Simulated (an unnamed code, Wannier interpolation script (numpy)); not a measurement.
# Spin Hall response of honeycomb sheet of Pb

Wanted: a Wannier model of honeycomb sheet of Pb with spin–orbit coupling and its spin Hall conductivity.

Main program and level: unnamed code; PBE, plane waves, spinors with spin–orbit coupling; Wannier interpolation.

## 1. Starting point

The cell holds 2 atoms: 2 Pb. Its edges and angles: a = 4.910 Å, b = 4.910 Å, c = 13.700 Å, α = 90.0°, β = 90.0°, γ = 120.0°. own sheet built from covalent radii, 13 A of vacuum; start for a relaxation. Vacuum lies along c.

 

## 2. Coarse relaxation

The built sheet is only a guess, so atoms and in-plane cell are relaxed first, cheaply: no spin–orbit coupling and a coarse mesh. The height of the cell is held.

input.yaml

```yaml
crystal:
  lattice:
    - [4.910112, 0.0, 0.0]
    - [-2.455056, 4.252282, 0.0]
    - [0.0, 0.0, 13.7]
  atoms:
    - { symbol: Pb, position: [0.33333333, 0.66666667, 0.52554745] }
    - { symbol: Pb, position: [0.66666667, 0.33333333, 0.47445255] }
kpoints:
  mp_grid: { grid: [4, 4, 1] }
scf:
  occupations: { method: fermi_dirac, width: 0.05 }
  max_iter: 100
hamiltonian:
  xc: pbe
relax:
  adjacent_minimum: "off"
  f_tol: 0.05
  max_steps: 40
  cell: { fix: [c, alpha, beta] }
```

Launch:

```bash
$ dft run input.yaml --threads 4 --pin off --max-ram 10240MiB --backend cpu --events-out ev --progress --plain --runs-dir out
```

Numbers of over 12 decimals in the logs are rounded to 6 here.

The program printed:

```text
Engine: dft, aarch64-unknown-linux-gnu
Pseudopotentials: kind: paw
Pseudopotential: Pb, paw, valence charge 14, recommended cutoff 420 eV (normal), Pb.paw
Functional definition: PBE
  parameter kappa = 0.804
  parameter beta = 0.066725
  exchange = pbe_x(kappa = kappa, mu = beta*pi^2/3)
  correlation = pbe_c(beta = beta)
Crystal: 2 atoms, lattice volume = 286.045 Å³
[...]
P = ⅓ Tr σ = 0.0287 GPa (0.287 kbar)
--- Relaxed structure (4 steps of the walk, 4 accepted, 1 SCFs on fresh bases) ---
  F+E_penalty+E_count = -23811.65958891 eV   max|allowed force component| = 4.333e-3 eV/Å   (the final SCF, on the basis selected at the relaxed cell)
  cell:  # Å, volume = 292.8629 Å³
    - [4.968286, 0, 0]
    - [-2.484143, 4.302662, 0]
    - [0, 0, 13.7]
  atoms:
    - { symbol: Pb, position: [0.333333, 0.666667, 0.532273] }
    - { symbol: Pb, position: [0.666667, 0.333333, 0.467727] }
[key lines of the parts left out:]
SCF converged after 5 iterations
Free energy (F): -23811.659589 eV
Fermi energy:    -1.042060 eV
```

Run time: 2.3 s. Hardware: 4 threads of Arm Neoverse V2, shared host; peak memory 0.46 GiB; 6.7 s of CPU time.

Step by step:

```csv
step,energy less that of the first step (eV),largest force component (eV/Å),pressure (GPa),volume (Å³)
1,0.0000,0.5910,0.55,286.04
2,-0.0135,0.5569,-0.17,288.43
3,-0.0706,0.0111,0.06,291.64
4,-0.0711,0.0043,0.03,292.86
5*,-0.0713,0.0043,0.03,292.86
```

Relaxation steps marked * repeat the geometry before them on a plane-wave basis chosen anew for their cell, so energy and pressure can jump there.

The run keeps the 12 symmetry operations that it works with, so distortions that break them were not tested.

```csv
cell as run,before,after,change
a (Å),4.910,4.968,+1.2 %
b (Å),4.910,4.968,+1.2 %
```

The atoms that moved most (Å, along periodic axes as changes of fractional coordinates times the final cell, across vacuum about the mean position):

```csv
atom,dx,dy,dz,length
Pb1,0.000,0.000,0.092,0.092
Pb2,0.000,0.000,-0.092,0.092
```

The relaxed structure:

```xyz
2
Lattice="4.9683 0.0000 0.0000 -2.4841 4.3027 0.0000 0.0000 0.0000 13.7000" Properties=species:S:1:pos:R:3
Pb    0.0000    2.8684    7.2921
Pb    2.4841    1.4342    6.4079
```

## 3. Relaxation

A finer mesh and a tighter force limit carry the relaxation on; a new start also renews the basis for the changed cell.

input.yaml

```yaml
crystal:
  lattice:
    - [4.9682857219, 0.0, 0.0]
    - [-2.4841428609, 4.3026616484, 0.0]
    - [0.0, 0.0, 13.7]
  atoms:
    - { symbol: Pb, position: [0.3333333333, 0.6666666667, 0.5322725717] }
    - { symbol: Pb, position: [0.6666666667, 0.3333333333, 0.4677274283] }
kpoints:
  mp_grid: { grid: [6, 6, 1] }
scf:
  occupations: { method: fermi_dirac, width: 0.05 }
  max_iter: 100
hamiltonian:
  xc: pbe
relax:
  adjacent_minimum: "off"
  f_tol: 0.01
  max_steps: 60
  cell: { fix: [c, alpha, beta] }
```

The program printed:

```text
[...]
Crystal: 2 atoms, lattice volume = 292.863 Å³
Basis set: ecut = 420 eV, 5751 PW (Γ), exchange–correlation on 72×72×192 points (8 copies of the dense FFT grid, shifted against one another)
Bands: 18, of which v1, the nominal top of the filled ones, is band 14 counted from 1 (13 counted from 0)
Symmetry: 12 space group operations
[...]
k-points: 7 of 36
[...]
0.000000      -0.030061       0.000000
       -0.000000      -0.000000      -0.001949
  P = ⅓ Tr σ = -0.0207 GPa (-0.207 kbar)
--- Relaxed structure (2 steps of the walk, 2 accepted, 1 SCFs on fresh bases) ---
[...]
cell:  # Å, volume = 292.2086 Å³
    - [4.962733, -2.8835287901242743e-11, 0]
    - [-2.481366, 4.297853, 0]
    - [0, 0, 13.7]
  atoms:
    - { symbol: Pb, position: [0.333333, 0.666667, 0.532946] }
    - { symbol: Pb, position: [0.666667, 0.333333, 0.467054] }
[key lines of the parts left out:]
SCF converged after 5 iterations
Free energy (F): -23811.681812 eV
Fermi energy:    -0.983222 eV
```

The job ended after 2.1 s (4 threads; peak memory 0.51 GiB).

The steps of the relaxation:

```csv
step,energy less that of the first step (eV),largest force component (eV/Å),pressure (GPa),volume (Å³)
1,0.0000,0.0186,-0.01,292.86
2,-0.0002,0.0050,-0.02,292.21
3*,-0.0002,0.0050,-0.02,292.21
```

Relaxation steps marked * repeat the geometry before them on a plane-wave basis chosen anew for their cell, so energy and pressure can jump there.

The run keeps the 12 symmetry operations that it works with, so distortions that break them were not tested.

```csv
cell as run,before,after,change
a (Å),4.968,4.963,-0.1 %
b (Å),4.968,4.963,-0.1 %
```

Final coordinates:

```xyz
2
Lattice="4.9627 0.0000 0.0000 -2.4814 4.2979 0.0000 0.0000 0.0000 13.7000" Properties=species:S:1:pos:R:3
Pb    0.0000    2.8652    7.3014
Pb    2.4814    1.4326    6.3986
```

## 4. SCF on spinors

Without spin–orbit coupling the spin Hall conductivity of a non-magnetic crystal vanishes, so the run uses two-component states. It also sets the energy scale for the windows of the Wannier step. A path through the zone is solved too, as a test for the model.

input.yaml

```yaml
crystal:
  lattice:
    - [4.9627327895, 0.0, 0.0]
    - [-2.4813663947, 4.297852668, 0.0]
    - [0.0, 0.0, 13.7]
  atoms:
    - { symbol: Pb, position: [0.3333333333, 0.6666666667, 0.5329456546] }
    - { symbol: Pb, position: [0.6666666667, 0.3333333333, 0.4670543454] }
kpoints:
  mp_grid: { grid: [5, 5, 1] }
  band_path:
    path:
      - [0.0, 0.0, 0.0]
      - [0.5, 0.0, 0.0]
      - [0.3333333333, 0.3333333333, 0.0]
      - [0.0, 0.0, 0.0]
    npoints: 15
scf:
  occupations: { method: fermi_dirac, width: 0.05 }
  n_extra_bands: 10
  max_iter: 120
hamiltonian:
  xc: pbe
magnetization:
  noncollinear: true
  spin_orbit: true
output:
  write_bands: true
  eigenvalues: true
checkpoint:
  write: ck
```

The program printed:

```text
[...]
non-collinear run that drives no moment, with spin-orbit: no starting moment large enough to seed its density (crystal.atoms[].spin), no starting occupations that ask for one, no magnetisation constraint and no magnetic field, so the semilocal B_xc is pinned to zero
Crystal: 2 atoms, lattice volume = 292.209 Å³
Basis set: ecut = 420 eV, 5751 PW (Γ)
Bands: 38, of which v1, the nominal top of the filled ones, is band 28 counted from 1 (27 counted from 0)
Symmetry: 12 space group operations + 12 with time reversal
[...]
k-points: 5 of 25
Projection manifold: j_resolved (fully-relativistic pseudo-atomic orbitals)
[...]
SCF iter   1: F=—  HF=-23889.416440 eV  |F-HF|=—  |Δ(HF+E_count)|=         —  Δρ=6.96e-3  dr2=3.12e-1  dr2_m=0.00e0 (ungated)  ethr=1.10e-3  |M|=0.00e0 ∫|m|=0.00e0 μB  |m|>n=0.0e0 m-floor=0.0e0 τ_xc=0.0e0  β_m=0.30  ⟨swp⟩=2.0  Hψ=723  notcnv=0
[...]
spin=Noncollinear: Resta preconditioning applied to the charge; magnetization (m_x, m_y, m_z) channels mix plain (no charge-response kernel on spin).
SCF iter   2: F=—  HF=-23889.359493 eV  |F-HF|=—  |Δ(HF+E_count)|=   5.69e-2  Δρ=4.77e-3  dr2=1.29e-1  dr2_m=0.00e0 (ungated)  ethr=1.10e-3  |M|=0.00e0 ∫|m|=0.00e0 μB  |m|>n=0.0e0 m-floor=0.0e0 τ_xc=0.0e0  β_m=0.58  ⟨swp⟩=2.8  Hψ=118  notcnv=0
[...]
SCF iter   7: F=-23889.330377 eV  HF=-23889.330377 eV  |F-HF|=4.41e-9  |Δ(HF+E_count)|=   9.65e-8  Δρ=2.23e-6  dr2=1.86e-8  dr2_m=0.00e0 (ungated)  ethr=3.57e-10  |M|=0.00e0 ∫|m|=0.00e0 μB  |m|>n=0.0e0 m-floor=0.0e0 τ_xc=0.0e0  ⟨swp⟩=10.4  Hψ=377  notcnv=0
SCF 1 converged in 7 iterations: F = -23889.330377 eV  dr2 = 1.86e-8
[...]
NSCF: frozen V_eff on 46 k-points
SCF converged after 7 iterations
Magnetization: |M| = 0.0000 μB,  M = (+0.0000, +0.0000, +0.0000) μB
Absolute magnetization: 0.0000 μB (∫|m|)
  site 0: m = (+0.0000, +0.0000, +0.0000) μB, |m| = 0.0000 μB  (R = 1.24 Å)
  site 1: m = (+0.0000, +0.0000, +0.0000) μB, |m| = 0.0000 μB  (R = 1.24 Å)
Free energy (F): -23889.330377 eV
[...]
Internal energy: -23889.330336 eV  (E = F + TS)
E sigma→0 (E₀):  -23889.330356 eV
Entropy (-TS):   -0.000041 eV (-0.021 meV/atom)
Fermi energy:    -1.016901 eV
[...]
--- Band table (eV; the first three rows and the last of 5) ---
  k-point 0: bands = [... 24 lower, -1.9240, -1.9240, -1.4180, -1.4180, -0.3547, -0.3547, 1.1996, 1.1996, ... 6 higher]
  k-point 1: bands = [... 24 lower, -2.4209, -2.4209, -1.6244, -1.6244, 0.0208, 0.0208, 1.0783, 1.0783, ... 6 higher]
  k-point 2: bands = [... 24 lower, -2.4010, -2.4010, -2.0898, -2.0898, -0.1720, -0.1720, 0.5515, 0.5515, ... 6 higher]
  k-point 4: bands = [... 24 lower, -3.1478, -3.1478, -1.5491, -1.5491, -0.5473, -0.5473, 1.7438, 1.7438, ... 6 higher]
```

Wall time 14 s (4 threads); peak memory 1.1 GiB.

The column dr2 measures how far the density is from self-consistency, as an energy; F and HF (Harris–Foulkes) agree once it is small.

Numbers from this step:

- Fermi energy: -1.017 eV
- gap, the smaller of mesh and path: 0.472 eV

The run, held to time reversal, converged; its Fermi energy lies at -1.02 eV on this program's zero.

## 5. Topological invariants

The run restarts from the converged density, follows the filled states over planes of the zone, and reads parities where the symmetry of the state allows it.

input.yaml, the sections that differ from step 4:

```yaml
kpoints:
  mp_grid: { grid: [5, 5, 1] }
checkpoint:
  read: ck
output:
  topological_invariants: true
# crystal, scf, hamiltonian, magnetization: as in step 4
```

The program printed:

```text
[...]
Crystal: 2 atoms, lattice volume = 292.209 Å³
Basis set: ecut = 420 eV, 5751 PW (Γ)
Bands: 38, of which v1, the nominal top of the filled ones, is band 28 counted from 1 (27 counted from 0)
Symmetry: 12 space group operations + 12 with time reversal
[...]
k-points: 5 of 25
[...]
--- Topological invariants of the lowest 28 bands, as many as the electrons (of this functional, at the state reached) ---
  two sampled axes: the sheet's index is ν = 0
  bands 28 and 29 are separated throughout the plane, as estimated from the states at the SCF's k-points
  smallest direct gap kept (no minimum is searched for): 0.4727 eV, known to 5.9e-4 eV, at k = (0.3354, 0.3354, 0.0000) in reciprocal vectors
  plane       ν
  k3 = 0      0
[key lines of the parts left out:]
Converged-ψ floor refinement (derivative, response, wavefunction or occupation consumer): ⟨swp⟩=7.6  Hψ=990  notcnv=0
SCF converged after 2 iterations
Magnetization: |M| = 0.0000 μB,  M = (+0.0000, +0.0000, +0.0000) μB
Free energy (F): -23889.330377 eV
Fermi energy:    -1.016941 eV
```

Wall time 11 s (4 threads); peak memory 0.98 GiB; 38 s of CPU time.

Planes of the zone:

```csv
normal,place,result
b3,centre,ν = 0
```

Odd-parity filled bands at the time-reversal-invariant points:

```csv
k,odd bands
"(0.0, 0.0, 0.0)",14
"(0.0, 0.5, 0.0)",14
"(0.5, 0.0, 0.0)",14
"(0.5, 0.5, 0.0)",14
```

The Z₂ index is 0: no edge states are protected by time reversal.

## 6. Overlaps and projections

Hall sums need up to millions of k-points, far too many to solve directly. Wannier functions carry the Hamiltonian from a coarse mesh to any point. States in the frozen window are kept exactly on the mesh, and the wide outer window gives the s and p orbitals states to project on.

Trial orbitals: Pb 6s and Pb 6p (16 spinor functions). The windows are counted from -1.04 eV, midway between the highest filled and the lowest empty state of the run before: outer to 10.1 eV above it, frozen to 3.2 eV.

input.yaml, as its differences from that of step 5:

```diff
@@ -22,2 +22,14 @@
 output:
-  topological_invariants: true
+  wannier:
+    kmesh: [3, 3, 1]
+    projections: [{ species: Pb, l: s, shell: 6 }, { species: Pb, l: p, shell: 6 }]
+    seedname: w
+    disentanglement:
+      window: [-11.03, 9.06]
+      frozen_window: [-11.03, 2.2]
+      conv_tol: 1.0e-07
+      mix: 1.0
+    minimise: true
+    conv_tol: 1.0e-05
+    max_iter: 1500
+    write_tb: true
```

The program printed:

```text
[...]
Crystal: 2 atoms, lattice volume = 292.209 Å³
Basis set: ecut = 420 eV, 5751 PW (Γ)
Bands: 38, of which v1, the nominal top of the filled ones, is band 28 counted from 1 (27 counted from 0)
Symmetry: 12 space group operations + 12 with time reversal
[...]
k-points: 5 of 25
Projection manifold: j_resolved (fully-relativistic pseudo-atomic orbitals)
[...]
SCF iter   2: F=-23889.330377 eV  HF=-23889.330377 eV  |F-HF|=1.37e-9  |Δ(HF+E_count)|=  8.62e-10  Δρ=1.30e-6  dr2=6.08e-9  dr2_m=0.00e0 (ungated)  ethr=7.05e-11  |M|=0.00e0 ∫|m|=0.00e0 μB  |m|>n=0.0e0 m-floor=0.0e0 τ_xc=0.0e0  ⟨swp⟩=8.0  Hψ=327  notcnv=0
SCF 1 converged in 2 iterations: F = -23889.330377 eV  dr2 = 6.08e-9
[...]
WARN: eigensolver did not converge in 5 slots of this pass, the one above among them; of largest residual over every band (k=3): 2 band(s) unlocked (lowest unlocked band 36, counted from 0; max residual 8.71e-3 eV among the unlocked bands, 8.71e-3 eV over every band); of lowest unlocked band (k=1): band 34
the Wannier pass solved 5 of the 9 points of its mesh, and has the states at the others by symmetry: states obtained by the crystal's operations at points that were solved too leave a residual of 2.35e-13 eV (read by the count's bands and the next), within 1.11e-5 eV
[...]
SCF converged after 2 iterations
Magnetization: |M| = 0.0000 μB,  M = (+0.0000, +0.0000, +0.0000) μB
Absolute magnetization: 0.0000 μB (∫|m|)
  site 0: m = (+0.0000, +0.0000, +0.0000) μB, |m| = 0.0000 μB  (R = 1.24 Å)
  site 1: m = (+0.0000, +0.0000, +0.0000) μB, |m| = 0.0000 μB  (R = 1.24 Å)
Free energy (F): -23889.330377 eV
[...]
Internal energy: -23889.330336 eV  (E = F + TS)
E sigma→0 (E₀):  -23889.330356 eV
Entropy (-TS):   -0.000041 eV (-0.021 meV/atom)
Fermi energy:    -1.016941 eV
[...]
--- Band table (eV; the first three rows and the last of 5) ---
  k-point 0: bands = [... 24 lower, -1.9241, -1.9241, -1.4181, -1.4181, -0.3547, -0.3547, 1.1996, 1.1996, ... 6 higher]
  k-point 1: bands = [... 24 lower, -2.4210, -2.4210, -1.6245, -1.6245, 0.0207, 0.0207, 1.0783, 1.0783, ... 6 higher]
  k-point 2: bands = [... 24 lower, -2.4011, -2.4011, -2.0898, -2.0898, -0.1720, -0.1720, 0.5515, 0.5515, ... 6 higher]
  k-point 4: bands = [... 24 lower, -3.1479, -3.1479, -1.5492, -1.5492, -0.5474, -0.5474, 1.7437, 1.7437, ... 6 higher]
Wannier search: line search 1 of at most 1500: gauge-dependent spread (as the search counts it) 12.3740663 Å², largest recent change 2.7e0 Å² and fall left 6.8e-2 Å² against conv_tol 1.0e-5 Å², 0 stops escaped
WARN: <dir> by an estimate from the overlaps, the levels of the selected subspace lie 0.031 eV from the frozen bands on average, midway between mesh points. Up to 0.02 eV counts as a good interpolation. More projections, another frozen window or a finer output.wannier.kmesh can bring them closer
```

The job ended after 16 s (4 threads; peak memory 1.1 GiB).

This step gave:

```
gauge-invariant spread                         : 33.56 Å²
total spread                                   : 41.78 Å²
line searches of the spread                    : 17
subspace iterations                            : 20
mean miss of frozen states between mesh points : 0.03121 eV
```

The run warns that some states missed the solver's threshold; the test on the path below shows whether that reached the model.

## 7. Berry-phase sums

The spin Berry curvature peaks sharply where spin–orbit coupling splits states near the Fermi energy, so the sum is repeated on finer meshes, and a temperature smooths the occupation step.

A script picks the subspace from the projections, lowers the spread by a short descent, and takes spin and orbital operators from the orthonormalised projections. Pairs of states closer than 0.02 eV are damped in the spin and orbital sums (the key broadening serves the optics alone). Meshes are rounded to multiples of the Wannier mesh, and the results are averaged over the point group, which imposes its zeros and equalities. The tops of the windows are set anew from the energies on the Wannier mesh. The cell holds 13.7 Å along the normal, vacuum included. Logs give S/cm of that cell; tables and results give the sheet's conductance, and components with a current or field along the normal have no meaning.

berry.in

```
seed = w
model = projections
fermi_energy = -1.03388
temperature = 300
threads = 4
meshes = 39 39 1  81 81 1  123 123 1
reduce_mesh = true
outer_window = -11.03 8.68
frozen_window = -11.03 2.20
subspace_iterations = 15
spread_steps = 150
start = atomic
broadening = 0.05
bands_file = bands.tsv
path = 0 0 0  0.5 0 -0  0.33333333 0.33333333 -0  0 0 0
check_window = 1.74
```

Launch:

```bash
$ python berry.py berry.in
```

The program printed:

```text
Wannier interpolation of Berry-phase quantities

 bands 62, functions 16, k-points 9 (3 3 1), neighbours 8
 states in the outer window: 38 to 40; frozen: 10 to 14
 subspace: Omega_I = 31.8900 A^2 after 15 iterations; least singular value of the projections 4.39e-01; spread descent 40 steps; share on the trial orbitals 0.9832
 total spread 39.5302 A^2
   n      centre (A)                     spread (A^2)
   1    0.0000    2.9607    6.6839     2.2872
   2    0.0000    2.9607    6.6839     2.2872
   3    2.4814    1.3371    7.0161     2.2872
   4    2.4814    1.3371    7.0161     2.2872
   5    0.0000    3.3789    7.8747     2.3737
   6    0.0000    3.3789    7.8747     2.3737
[...]
sums are averaged over 24 operations of the point group (12 with time reversal)

 bands on the path within 1.74 eV of the Fermi level: miss against the run's own, r.m.s. 58.7 meV, largest 212 meV (516 levels)
 model ready after 0 s

 anomalous Hall conductivity at the Fermi level (S/cm)
   mesh            T = 0: yz          zx          xy    |  T: yz          zx          xy       seconds   points summed
   39   39    1          0.0         0.0         0.0  |         0.0         0.0         0.0       0.3      1521
   81   81    1          0.0         0.0         0.0  |         0.0         0.0         0.0       0.2       675
  123  123    1          0.0         0.0         0.0  |         0.0         0.0         0.0       0.3      1449
 mesh 39 39 1: spin Hall z:xy x:yz y:zx     481.3      11.3      33.5; orbital     -97.6     172.7      81.8; Nernst   0.000   0.000   0.000
 mesh 81 81 1: spin Hall z:xy x:yz y:zx     478.4      11.1      34.6; orbital     -85.5     172.5      82.6; Nernst   0.000   0.000   0.000
 mesh 123 123 1: spin Hall z:xy x:yz y:zx     478.4      11.1      34.7; orbital     -85.5     172.5      82.6; Nernst   0.000   0.000   0.000
 largest part removed by the averaging on the shifted mesh 39 39 1 (noise of model and mesh): ahc 0, shc 4, ohc 25

 at the Fermi level, T = 300 K: states below 8.000, density of states 0.000 /eV a cell
[...]
plasma energies xx yy zz (eV):    0.007    0.007    0.000
[...]
spin Hall conductivity ((hbar/e) S/cm); rows current, columns field
   x        -2.7        0.0        0.0
             0.0        2.7       11.1
             0.0      -34.7        0.0
   y         0.0        2.7      -11.1
             2.7        0.0        0.0
            34.7        0.0        0.0
   z         0.0      478.4        0.0
          -478.4        0.0        0.0
             0.0        0.0        0.0
 orbital (atom-centred) Hall conductivity ((hbar/e) S/cm); rows current, columns field
   x       135.1        0.0        0.0
             0.0     -135.1      172.5
             0.0      -82.6        0.0
   y         0.0     -135.1     -172.5
          -135.1        0.0        0.0
            82.6        0.0        0.0
   z         0.0      -85.5        0.0
            85.5        0.0        0.0
             0.0        0.0        0.0
[...]
done after 1 s
```

It took 1.3 s on 4 threads; peak memory 0.09 GiB; 3.1 s of CPU time.

The model misses the run's bands near the Fermi energy by more than 50 meV r.m.s. or 400 meV, so its sums are not taken as properties.

Read from the output:

* least singular value of the projections: 0.4394
* miss along the path near the Fermi energy, r.m.s.: 0.05871 eV
* miss along the path near the Fermi energy, largest: 0.2117 eV

(Part 1 of 2 ends here.)

[Logs and program files are shortened in this print: banners, set-up blocks, solver, clock and traceback lines can be left out without a mark of their own.]

[Logs are printed without paths, hosts, clocks, repeated set-up lines and the standing remarks that a program may print on its own settings, such as how far it seeks lower states.]

[Hosts, paths, dates, database ids (printed as entryN), source tags and the programs' standing remarks are cut or masked in the printed files.]

[Where a cell is said to come from a database of computed structures, the database is the Materials Project.]

[Lattice constants of own cells that a recipe calls measured were typed without a cited source.]
